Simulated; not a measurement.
**Stack of 1T-IrSe2 under 1T-MnSTe, shifted by two thirds of the diagonal in a perpendicular field**

What dipole does a perpendicular field induce in the stack of 1T-IrSe2 under 1T-MnSTe, shifted by two thirds of the diagonal? A positive field points along +c.

Method: plane-wave DFT, PBE-D3(BJ), built-in PAW.

## (1) Starting point

The cell holds 6 atoms: 2 Se, 1 Ir, 1 Te, 1 Mn and 1 S. Its edges and angles: a = 3.558 Å, b = 3.558 Å, c = 48.568 Å, α = 90.0°, β = 90.0°, γ = 120.0°. Regions: layer 1: 1T-IrSe2, 3 atoms (2 Se and 1 Ir); layer 2: 1T-MnSTe, 3 atoms (1 Te, 1 Mn and 1 S). Vacuum lies along c.

## (2) Relaxing the slab

The starting cell is a guess, so the in-plane lattice and the atoms are relaxed first, with the slab cut off from its images along the normal.

The input, input.yaml:

```yaml
crystal:
  lattice:
    - [3.557705, 0.0, 0.0]
    - [-1.7788525, 3.0810629092, 0.0]
    - [0.0, 0.0, 48.5683524512]
  atoms:
    - { symbol: Se, position: [0.6666666667, 0.3333333333, 0.4097318314] }
    - { symbol: Ir, position: [0.0, 0.0, 0.4386313338], spin: 1.0 }
    - { symbol: Se, position: [0.3333333333, 0.6666666667, 0.4675308362] }
    - { symbol: Te, position: [0.3333333333, 0.6666666667, 0.5334173618] }
    - { symbol: Mn, position: [0.6666666667, 0.3333333333, 0.5679602329], spin: 4.0 }
    - { symbol: S, position: [0.0, 0.0, 0.5902681686] }
  periodic: [true, true, false]
magnetization:
  spin_polarized: true
kpoints:
  mp_grid: { grid: [12, 12, 1] }
hamiltonian:
  xc: pbe
  dispersion: d3bj
scf:
  occupations: { method: fermi_dirac, width: 0.05 }
  convergence: { dr2_threshold: 1.0e-09 }
relax:
  f_tol: 0.004
  max_steps: 90
  cell: {}
output:
  write_potential: true
  write_density: true
  volumetric_format: npy
```

The run is started by

```sh
$ dft run input.yaml --threads 4 --pin off --max-ram 6144MiB --backend cpu --events-out ev --progress --plain --runs-dir out
```

Numbers of over 12 decimals in the logs are rounded to 6 here.

What it wrote:

```text
Warning: relax.cell: scf.convergence.dr2_threshold = 1e-9 eV is looser than the 1.70333060291e-10 eV advised for a relaxation that steers and ends on the stress (1e-10 eV for each atom of the cell: 6, times the square of relax.cell.stress_2d_tol = 0.05 N/m over 18.8 Å (the atoms' height at the walk's start and 5 Å past either face), 2.664e-2 GPa, over a crystal's default 0.05). What an SCF threshold leaves in a stress goes as its square root, and in the free energy as the threshold itself, and one threshold admits the most on a small cell: [figures from the program's tests cut] Set scf.convergence.dr2_threshold to 1.70333060291e-10 eV or tighter. [rest of the remark cut]
Engine: dft, aarch64-unknown-linux-gnu
Pseudopotentials: kind: paw
Pseudopotential: Se, paw, valence charge 16, recommended cutoff 420 eV (normal), Se.paw
Pseudopotential: Ir, paw, valence charge 17, recommended cutoff 420 eV (normal), Ir.paw
Pseudopotential: Te, paw, valence charge 16, recommended cutoff 420 eV (normal), Te.paw
Pseudopotential: Mn, paw, valence charge 15, recommended cutoff 420 eV (normal), Mn.paw
Pseudopotential: S, paw, valence charge 6, recommended cutoff 420 eV (normal), S.paw
Functional definition: PBE
  parameter kappa = 0.804
  parameter beta = 0.066725
  exchange = pbe_x(kappa = kappa, mu = beta*pi^2/3)
  correlation = pbe_c(beta = beta)
Crystal: 6 atoms, lattice volume = 532.383 Å³
Basis set: ecut = 420 eV, 10261 PW (Γ), exchange–correlation on 48×48×720 points (8 copies of the dense FFT grid, shifted against one another)
Bands: 55, of which v1, the nominal top of the filled ones, is band 43 counted from 1 (42 counted from 0)
Symmetry: 6 space group operations
Space group: P3m1 (ITA 156), of the structure as read, at distance tolerance 8.1e-5 Å
Magnetic group: BNS 156.49 (UNI 1279), of the structure as read, at distance tolerance 8.1e-5 Å
k-points: 19 of 144 (time reversal used)
Non-local potential: Se, projectors of the file, l = 0: 2, l = 1: 2, l = 2: 3, l = 3: 1
Non-local potential: Ir, projectors of the file, l = 0: 3, l = 1: 2, l = 2: 2, l = 3: 1
Non-local potential: Te, projectors of the file, l = 0: 2, l = 1: 2, l = 2: 2, l = 3: 2
Non-local potential: Mn, projectors of the file, l = 0: 3, l = 1: 2, l = 2: 3, l = 3: 1
Non-local potential: S, projectors of the file, l = 0: 2, l = 1: 2, l = 2: 2
PAW form: soft (Blöchl's): semilocal exchange-correlation on the pseudo side does not see the compensation charge
PAW one-centre angular grid: Se, 590 points (default); XC on 64 Gauss nodes
PAW one-centre angular grid: Ir, 590 points (default); XC on 64 Gauss nodes
PAW one-centre angular grid: Te, 590 points (default); XC on 64 Gauss nodes
PAW one-centre angular grid: Mn, 590 points (default); XC on 64 Gauss nodes
PAW one-centre angular grid: S, 110 points (default); XC on 64 Gauss nodes
Initial density: superposition of atomic densities (neutral atoms: chi_scale 0, normalization atom)
Starting moments: Σ|m| = 5 μB on 2 of 6 sites
Initial wavefunctions: pseudopotential atomic-orbital guess
Functional: x = pbe(κ = 0.804, μ = 0.219515), c = pbe(β = 0.066725)
SCF iter   1: F=—  HF=-34657.075558 eV  |F-HF|=—  |Δ(HF+E_count)|=         —  Δρ=1.26e-2 (↑1.26e-2 ↓9.70e-3)  dr2=4.53e0  dr2_m=1.84e-1  M=4.069 μB ∫|m|=4.701 μB  β_m=0.30  ethr=3.10e-3  ⟨swp⟩=18.5  Hψ=14208  notcnv=0  defer=19
Mixer restart at iter 1: flushing history
preconditioner: auto → LDOS  [metal: Δε(μ)=0.013 eV  Ē_g=9.283 eV  σ=0.050 eV  W_gap=0.06  n_scr=30 (ndim 8)  ℏωp=10.2 eV  f_vac=0.744  D(μ)=3.49/eV (n_scr^D=16)]
spin=Collinear: LDOS preconditioning applied to the charge; magnetization (m = ρ↑ − ρ↓) channel mixes plain (no charge-response kernel on spin).
SCF iter   2: F=—  HF=-34657.019662 eV  |F-HF|=—  |Δ(HF+E_count)|=   5.59e-2  Δρ=8.78e-3 (↑8.78e-3 ↓7.19e-3)  dr2=9.63e-1  dr2_m=1.29e-1  M=3.895 μB ∫|m|=4.547 μB  β_m=0.52  ethr=3.10e-3  ⟨swp⟩=3.1  Hψ=2880  notcnv=0  defer=184
SCF iter   3: F=—  HF=-34657.594853 eV  |F-HF|=—  |Δ(HF+E_count)|=   5.75e-1  Δρ=4.87e-3 (↑4.87e-3 ↓4.38e-3)  dr2=2.03e0  dr2_m=7.65e-2  M=3.469 μB ∫|m|=4.219 μB  β_m=0.76  ethr=1.12e-3  ⟨swp⟩=3.8  Hψ=3779  notcnv=0  defer=184
SCF iter   4: F=—  HF=-34657.722137 eV  |F-HF|=—  |Δ(HF+E_count)|=   1.27e-1  Δρ=2.03e-3 (↑1.64e-3 ↓2.03e-3)  dr2=2.56e-2  dr2_m=1.26e-2  M=3.529 μB ∫|m|=4.084 μB  β_m=0.85  ethr=1.12e-3  ⟨swp⟩=2.2  Hψ=2722  notcnv=0  defer=185
SCF iter   5: F=—  HF=-34657.781297 eV  |F-HF|=—  |Δ(HF+E_count)|=         —  Δρ=2.65e-3 (↑2.65e-3 ↓1.86e-3)  dr2=1.29e-1  dr2_m=2.17e-2  M=3.351 μB ∫|m|=3.740 μB  β_m=0.85  ethr=2.98e-5  ⟨swp⟩=3.3  Hψ=4926  notcnv=0  defer=185
SCF iter   6: F=—  HF=-34657.776955 eV  |F-HF|=—  |Δ(HF+E_count)|=   4.34e-3  Δρ=1.49e-3 (↑1.49e-3 ↓7.67e-4)  dr2=2.62e-1  dr2_m=1.44e-3  M=3.320 μB ∫|m|=3.666 μB  β_m=0.72  ethr=2.98e-5  ⟨swp⟩=3.0  Hψ=4586  notcnv=0  defer=185
SCF iter   7: F=—  HF=-34657.781129 eV  |F-HF|=—  |Δ(HF+E_count)|=   4.17e-3  Δρ=9.40e-4 (↑9.40e-4 ↓6.74e-4)  dr2=2.57e-1  dr2_m=5.54e-4  M=3.280 μB ∫|m|=3.611 μB  β_m=0.55  ethr=2.98e-5  ⟨swp⟩=3.0  Hψ=4704  notcnv=0  defer=185
SCF iter   8: F=—  HF=-34657.774888 eV  |F-HF|=—  |Δ(HF+E_count)|=   6.24e-3  Δρ=5.10e-4 (↑5.10e-4 ↓2.08e-4)  dr2=3.93e-2  dr2_m=2.12e-4  M=3.240 μB ∫|m|=3.588 μB  β_m=0.55  ethr=2.98e-5  ⟨swp⟩=2.3  Hψ=2922  notcnv=0  defer=191
SCF iter   9: F=—  HF=-34657.773474 eV  |F-HF|=—  |Δ(HF+E_count)|=   1.41e-3  Δρ=2.33e-4 (↑2.33e-4 ↓1.85e-4)  dr2=1.11e-3  dr2_m=2.00e-4  M=3.203 μB ∫|m|=3.560 μB  β_m=0.77  ethr=2.98e-5  ⟨swp⟩=1.9  Hψ=2919  notcnv=0  defer=191
SCF iter  10: F=—  HF=-34657.773471 eV  |F-HF|=—  |Δ(HF+E_count)|=   2.95e-6  Δρ=1.02e-4 (↑8.53e-5 ↓1.02e-4)  dr2=1.92e-3  dr2_m=2.19e-5  M=3.209 μB ∫|m|=3.559 μB  β_m=0.77  ethr=1.29e-6  ⟨swp⟩=2.6  Hψ=3153  notcnv=0  defer=191
SCF iter  11: F=—  HF=-34657.773446 eV  |F-HF|=—  |Δ(HF+E_count)|=   2.50e-5  Δρ=7.02e-5 (↑7.02e-5 ↓5.31e-5)  dr2=2.05e-4  dr2_m=1.71e-5  M=3.204 μB ∫|m|=3.556 μB  β_m=0.69  ethr=1.29e-6  ⟨swp⟩=1.9  Hψ=2581  notcnv=0  defer=191
SCF iter  12: F=—  HF=-34657.773437 eV  |F-HF|=—  |Δ(HF+E_count)|=   8.90e-6  Δρ=9.31e-6 (↑8.77e-6 ↓9.31e-6)  dr2=1.51e-6  dr2_m=2.86e-7  M=3.203 μB ∫|m|=3.556 μB  β_m=0.75  ethr=2.38e-7  ⟨swp⟩=2.0  Hψ=2885  notcnv=0  defer=191
SCF iter  13: F=—  HF=-34657.773435 eV  |F-HF|=—  |Δ(HF+E_count)|=   1.40e-6  Δρ=7.48e-6 (↑7.48e-6 ↓4.63e-6)  dr2=2.12e-6  dr2_m=1.27e-7  M=3.202 μB ∫|m|=3.555 μB  β_m=0.75  ethr=1.75e-9  ⟨swp⟩=3.3  Hψ=3797  notcnv=0  defer=191
[...]
SCF iter   5: F=—  HF=-34658.062959 eV  |F-HF|=—  |Δ(HF+E_count)|=   5.64e-5  Δρ=5.31e-7 (↑5.31e-7 ↓4.55e-7)  dr2=8.36e-9  dr2_m=7.78e-11  M=3.309 μB ∫|m|=3.810 μB  β_m=0.69  ethr=1.13e-10  ⟨swp⟩=4.2  Hψ=4813  notcnv=0  defer=28
SCF iter   6: F=—  HF=-34658.062960 eV  |F-HF|=—  |Δ(HF+E_count)|=   3.94e-7  Δρ=1.98e-7 (↑1.98e-7 ↓1.59e-7)  dr2=1.63e-9  dr2_m=2.39e-11  M=3.309 μB ∫|m|=3.810 μB  β_m=0.72  ethr=9.72e-12  ⟨swp⟩=3.0  Hψ=4020  notcnv=0  defer=29
iter 7 met the thresholds in force, and the SCF goes on: an eigenvalue changes by 0.80 meV, over its tolerance of 0.05 meV (output.eigenvalues, Limitations)
SCF iter   7: F=-34658.062960 eV  HF=-34658.062960 eV  |F-HF|=1.58e-8  |Δ(HF+E_count)|=   4.78e-8  Δρ=6.33e-8 (↑6.33e-8 ↓5.74e-8)  dr2=1.99e-10  dr2_m=1.77e-12  M=3.309 μB ∫|m|=3.810 μB  β_m=0.74  ethr=1.16e-12  ⟨swp⟩=22.0  Hψ=15975  notcnv=0
iter 8 met the thresholds in force, and the SCF goes on: an eigenvalue changes by 3.02 meV, over its tolerance of 0.05 meV (output.eigenvalues, Limitations)
SCF iter   8: F=-34658.062960 eV  HF=-34658.062960 eV  |F-HF|=2.15e-9  |Δ(HF+E_count)|=   1.38e-8  Δρ=1.58e-8 (↑1.58e-8 ↓1.58e-8)  dr2=1.76e-11  dr2_m=1.34e-13  M=3.309 μB ∫|m|=3.810 μB  β_m=1.00  ethr=1.00e-12  ⟨swp⟩=8.8  Hψ=11166  notcnv=0
Mixer restart at iter 8: flushing history
SCF iter   9: F=-34658.062960 eV  HF=-34658.062960 eV  |F-HF|=8.64e-9  |Δ(HF+E_count)|=   1.87e-9  Δρ=1.56e-7 (↑1.56e-7 ↓9.96e-8)  dr2=8.58e-9  dr2_m=1.30e-11  M=3.309 μB ∫|m|=3.810 μB  β_m=1.00  ethr=1.00e-12  ⟨swp⟩=2.0  Hψ=2307  notcnv=0  κ⁻¹=1.0e0(r=1)
SCF iter  10: F=-34658.062960 eV  HF=-34658.062960 eV  |F-HF|=5.47e-9  |Δ(HF+E_count)|=  1.16e-10  Δρ=1.52e-7 (↑1.52e-7 ↓8.73e-8)  dr2=5.54e-9  dr2_m=1.54e-11  M=3.309 μB ∫|m|=3.810 μB  β_m=1.00  ethr=1.00e-12  ⟨swp⟩=1.3  Hψ=2110  notcnv=0  κ⁻¹=2.5e-2(r=2)
SCF iter  11: F=-34658.062960 eV  HF=-34658.062960 eV  |F-HF|=4.51e-10  |Δ(HF+E_count)|=  1.60e-10  Δρ=1.90e-8 (↑1.90e-8 ↓1.69e-8)  dr2=3.83e-11  dr2_m=3.92e-14  M=3.309 μB ∫|m|=3.810 μB  ethr=1.00e-12  ⟨swp⟩=9.6  Hψ=11420  notcnv=0
WARN: dispersion: an atom stands within reach of a switch of its C6 between two reference coordination numbers of its element: through that C6 alone, e_disp changes by 0.025 eV or more while the distances to its neighbours run over a stretch of 0.05 Å that contains this geometry (sites counted from 0 in the run's list of atoms or, in a supercell that it derives, in that cell's: here a list of 6) — site 4 (Mn): coordination number 5.691 (about 5.50 to 5.88 with every neighbour 0.05 Å farther or nearer), switch near 5.763 between the references 1.641 (weight 0.99) and 9.885 (weight 0.01), e_disp changing by some 0.19 eV. [rest of the remark cut]
SCF 16 converged in 11 iterations: F = -34658.062960 eV  dr2 = 3.83e-11
relax step  16: F+E_penalty+E_count = -34658.06295957 eV  Δ(F+E_penalty+E_count) = -1.406e-3 eV  max|allowed force component| = 1.636e-4 eV/Å  Δτ_max = 0.0000 Å  P = -0.001 N/m  Ω = 568.660 Å³  fix = [c, alpha, beta]  reactions: c -0.000 N/m  stress off target by 8.24e-4 N/m on what of the cell is left free  SCF on the basis re-selected at this cell (its energy is not comparable with the rows above)  (11 SCF iters)
basis re-selected at this cell: Δ(F+E_penalty+E_count) = -1.406e-3 eV, ΔP = +0.000 N/m vs the last step (what re-selecting the basis moved, of the pressure what is left beyond the Pulay correction that the steps carried, after the strain that the cell walked since its last selection, with what the two solves' SCF thresholds leave and, on support functions, any second-order correction that the steps lacked; it is no measure of the basis error at this ecutwfc). The dense FFT grid was sized anew with the basis: this SCF ran on 25×25×360 points, the steps before it on 24×24×360, so part of this shift can come from that change (see relax.cell in the input reference). [rest of the remark cut]
WARN: The output density's exchange-correlation potential varies sharply where the density is thin. Do not read a vacuum level from v_tot or v_xc, or from such a field of the output density. On a cell that repeats whose density bears no net charge and no dipole along the vacuum's axis use v_es (v_loc + v_h of the components); under efield.dipole_correction with no amplitude use v_es + v_field, which holds any externa [...]
SCF converged after 11 iterations
an eigenvalue changed by more than its tolerance at an iteration that met the thresholds in force, so the SCF went on 2 times, its first undamped step at iteration 8: the last check found none over its tolerance
Magnetization: 3.3088 μB (44.6544 up, 41.3456 down)
Absolute magnetization: 3.8104 μB (∫|ρ↑−ρ↓|, with the PAW one-centre terms)
Spin contamination: 0.2540 ħ² per cell (⟨S²⟩ above its minimum at these occupations)
Per-site moments (μB) at R_I (Å): [(0.021208, 1.043724), (0.056817, 1.006105), (0.013065, 1.006105), (-0.120118, 1.122600), (3.064926, 0.974432), (-0.0075822, 0.974432)]
Free energy (F): -34658.062960 eV
Harris-Foulkes:  -34658.062960 eV  (|F-HF|=4.51e-10)
Internal energy: -34658.026222 eV  (E = F + TS)
E sigma→0 (E₀):  -34658.044591 eV
Entropy (-TS):   -0.036738 eV (-6.123 meV/atom)
Fermi energy:    -5.571719 eV
--- Per-component energies (eV) ---
  E_band       = -2925.068426
  E_kinetic    = 1450.164790
  E_local      = -512377.661867  (includes V_loc(G=0)·N_el)
  E_nonlocal   = -1152.374887
  E_hartree    = 255234.916991
  E_xc         = -809.866854
  E_vxc        = -831.365090  (∫ρ·V_xc dr)
  E_paw        = -19612.665070  (= ΣΔE_a)
  E_vpaw       = -483.665163  (= ΣTr[D̂ρ^β])
  E_aug_tail   = -0.001311  (compensation charges beyond the density's cutoff)
  E_ewald      = 242611.584954
  E_disp       = -2.122969  (pairwise vdW)
  E_smearing   = -0.036738  (= −TS)
  E_closure    = 0.000000  (closes the sum)
  Σ components = -34658.062960   (vs F -34658.062960, Δ=0.00e0)
--- Forces (eV/Å), atoms counted from 1 ---
  atom   1  Se    -0.00000000     0.00000000     0.00001038
  atom   2  Ir     0.00000000    -0.00000000     0.00010113
  atom   3  Se     0.00000000    -0.00000000    -0.00003480
  atom   4  Te    -0.00000000    -0.00000000     0.00016383
  atom   5  Mn    -0.00000000    -0.00000000    -0.00015388
  atom   6  S     -0.00000000    -0.00000000    -0.00008520
  max |Σ_I F_I| component: 1.46e-6 eV/Å
--- 2D stress c σ (N/m, compression-positive) ---
       -0.000824       0.000000      -0.000000
        0.000000      -0.000824       0.000000
       -0.000000       0.000000      -0.000000
  P = ½ c Tr σ = -0.0008 N/m
--- Band table (eV; the first three rows and the last of 38) ---
  k-point 0 ↑: bands = [... 39 lower, -6.3593, -5.8985, -5.8985, -5.3669, -5.3669, -5.2288, -3.7359, -3.7359, ... 8 higher]
  k-point 1 ↑: bands = [... 39 lower, -6.5540, -5.9536, -5.8098, -5.6082, -5.4595, -4.9555, -4.1991, -3.8176, ... 8 higher]
  k-point 2 ↑: bands = [... 39 lower, -6.8203, -6.1653, -5.8324, -5.7057, -5.6117, -5.0147, -4.7184, -3.9807, ... 8 higher]
  k-point 18 ↓: bands = [... 39 lower, -7.2484, -5.9855, -5.6820, -4.7569, -4.6489, -4.4272, -4.0131, -3.4641, ... 8 higher]
  the weakly bound empty levels are not read free of the cell's end (no_gap_told)
--- Relaxed structure (15 steps of the walk, 10 accepted, 1 SCFs on fresh bases) ---
  F+E_penalty+E_count = -34658.06295957 eV   max|allowed force component| = 1.636e-4 eV/Å   (the final SCF, on the basis selected at the relaxed cell)
  cell:  # Å, volume = 568.6598 Å³
    - [3.676921, 0, 0]
    - [-1.838460, 3.184307, 0]
    - [0, 0, 48.5683524512]
  atoms:
    - { symbol: Se, position: [0.666667, 0.333333, 0.414396] }
    - { symbol: Ir, position: [0, 0, 0.442744] }
    - { symbol: Se, position: [0.333333, 0.666667, 0.467471] }
    - { symbol: Te, position: [0.333333, 0.666667, 0.530491] }
    - { symbol: Mn, position: [0.666667, 0.333333, 0.565552] }
    - { symbol: S, position: [0, 0, 0.586886] }
```

Run time: 10 min. Hardware: 4 threads of Arm Neoverse V1, shared host; peak memory 1.7 GiB; 41 min of CPU time.

Step by step:

| step | energy less that of the first step (eV) | largest force component (eV/Å) | volume (Å³) |
| --- | --- | --- | --- |
| 1 | 0.0000 | 0.6434 | 532.38 |
| 2 | -0.1050 | 2.7711 | 548.94 |
| 3 | -0.0458 | 0.9440 | 560.20 |
| 4 | -0.1960 | 0.6626 | 554.56 |
| 5 | -0.2340 | 0.5588 | 555.57 |
| 6 | -0.2815 | 0.2121 | 562.15 |
| 7 | -0.2793 | 0.7651 | 565.18 |
| 8 | -0.2861 | 0.1544 | 564.99 |
| 9 | -0.2876 | 0.0671 | 568.18 |
| 10 | -0.2875 | 0.0921 | 568.61 |
| 11 | -0.2881 | 0.0147 | 568.92 |
| 12 | -0.2881 | 0.0274 | 568.65 |
| 13 | -0.2881 | 0.0449 | 568.31 |
| 14 | -0.2881 | 0.0068 | 568.78 |
| 15 | -0.2881 | 0.0002 | 568.66 |
| 16* | -0.2895 | 0.0002 | 568.66 |

Relaxation steps marked * repeat the geometry before them on a plane-wave basis chosen anew for their cell, so energy and pressure can jump there. Relaxation steps 3, 7, 10, 12, 13 were tried and not accepted.

The run keeps the 6 symmetry operations that it works with, so distortions that break them were not tested.

| cell as run | before | after | change |
| --- | --- | --- | --- |
| a (Å) | 3.558 | 3.677 | +3.4 % |
| b (Å) | 3.558 | 3.677 | +3.4 % |

The atoms that moved most (Å, along periodic axes as changes of fractional coordinates times the final cell, across vacuum about the mean position):

| atom | dx | dy | dz | length |
| --- | --- | --- | --- | --- |
| Se1 | 0.000 | 0.000 | 0.227 | 0.227 |
| Ir2 | 0.000 | 0.000 | 0.200 | 0.200 |
| S6 | 0.000 | 0.000 | -0.164 | 0.164 |
| Te4 | 0.000 | 0.000 | -0.142 | 0.142 |
| Mn5 | 0.000 | 0.000 | -0.117 | 0.117 |

Final coordinates:

```xyz
6
Lattice="3.6769 0.0000 0.0000 -1.8385 3.1843 0.0000 0.0000 0.0000 48.5684" Properties=species:S:1:pos:R:3
Se    1.8385    1.0614   20.1265
Ir    0.0000    0.0000   21.5033
Se    0.0000    2.1229   22.7043
Te    0.0000    2.1229   25.7651
Mn    1.8385    1.0614   27.4679
S     0.0000    0.0000   28.5041
```

Numbers from this step:

| Quantity | Value |
| --- | --- |
| energy at zero smearing | -34658.0446 eV |
| total moment | 3.309 μB |
| site moments | 0.02121, 0.05682, 0.01307, -0.1201, 3.065, -0.007582 μB |

Site moment by atom:

| atom | site moment (μB) |
| --- | --- |
| Se1 | 0.02 |
| Ir2 | 0.06 |
| Se3 | 0.01 |
| Te4 | -0.12 |
| Mn5 | 3.06 |
| S6 | -0.01 |

The lattice constant a goes from 3.558 to 3.677 Å.

(Part 1 of 3 ends here.)

[Logs are printed without paths, hosts, clocks, repeated set-up lines and the standing remarks that a program may print on its own settings, such as how far it seeks lower states.]

[Hosts, paths, dates, database ids (printed as entryN), source tags and the programs' standing remarks are cut or masked in the printed files.]

[Maps of the electrostatic potential energy from the program leave out the sawtooth potential of an applied field or a dipole correction, so their vacuum need not be flat; planar profiles and work functions include it.]
